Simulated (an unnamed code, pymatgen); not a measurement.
**From a powder pattern to the unit cell**

The list is the powder pattern of one crystalline phase, taken with neutrons of λ = 1.494 Å (absorption by Ir left out). Its formula is LaZnIr6. Its calculated density is 17.65 g/cm³.

Simulated with pymatgen: kinematic powder neutron diffraction, constant wavelength, bound coherent scattering lengths of natural elements, Lorentz factor 1/(sin² θ cos θ), nuclear scattering alone; isotropic B of 0.77 Å² (Ir), 0.92 Å² (La) and 1.04 Å² (Zn). Listed are lines of intensity 1 or more between 0° and 60°.

2θ in degrees (relative intensity): 10.720 (1.2), 21.542 (1.4), 30.645 (1.5), 32.548 (3.2), 32.559 (2.3), 37.769 (100), 43.881 (15), 43.897 (40), 45.313 (4.1), 54.484 (1.0), 55.687 (1.8), 55.700 (4.6)

Q: What are the crystal system, the lattice parameters and the possible space groups?

The lines index on tetragonal axes, where 1/d² = (h² + k²)/a² + l²/c². Least squares over the listed lines gives 1/a² = 0.062591 and 1/c² = 0.015637 Å⁻².

```
2θ (°)  1/d² obs  hkl  1/d² calc
10.720   0.01564  001    0.01564
21.542   0.06259  100    0.06259
30.645   0.12514  102    0.12514
32.548   0.14073  003    0.14073
32.559   0.14082  111    0.14082
37.769   0.18773  112    0.18773
43.881   0.25019  004    0.25019
43.897   0.25037  200    0.25037
45.313   0.26592  113    0.26592
54.484   0.37550  212    0.37551
55.687   0.39093  005    0.39093
55.700   0.39110  203    0.39110
```

Cell: a = 3.9971 Å, c = 7.9969 Å; volume 127.8 Å³.

In the true structure no condition holds for general hkl: the lattice is primitive. The space group sets no further condition on zones or rows. Absences alone leave P4, P-4, P4/m, P422, P4mm, P-42m, P-4m2 and P4/mmm; intensities must choose among them.

Z = ρV/(1.6605 M) = 17.65 × 127.8/(1.6605 × 1357.62) = 1.00, so Z = 1.

The structure behind the pattern is LaZnIr6 in P4/mmm (no. 123):

| site | atom | x | y | z |
| --- | --- | --- | --- | --- |
| 4i | Ir | 0 | 1/2 | 0.7771 |
| 1d | Ir | 1/2 | 1/2 | 1/2 |
| 1c | Ir | 1/2 | 1/2 | 0 |
| 1b | La | 0 | 0 | 1/2 |
| 1a | Zn | 0 | 0 | 0 |

A made-up structure: cell and coordinates come from a r2SCAN relaxation of a made-up starting structure.

Wall times of the underlying runs (LaZnIr6), all on 4 threads of Arm Neoverse V2, shared host:

| program | run | level | atoms | k-mesh | cutoff | wall time |
| --- | --- | --- | --- | --- | --- | --- |
| pymatgen | neutron powder pattern | – | – | – | – | 1.2 s |
| unnamed code | cell relaxation | r2SCAN | 8 | 7×7×4 | 500 eV | 63 s |

[Logs are printed without paths, hosts, clocks, repeated set-up lines and the standing remarks that a program may print on its own settings, such as how far it seeks lower states.]

[A formula made up here can match a known compound.]
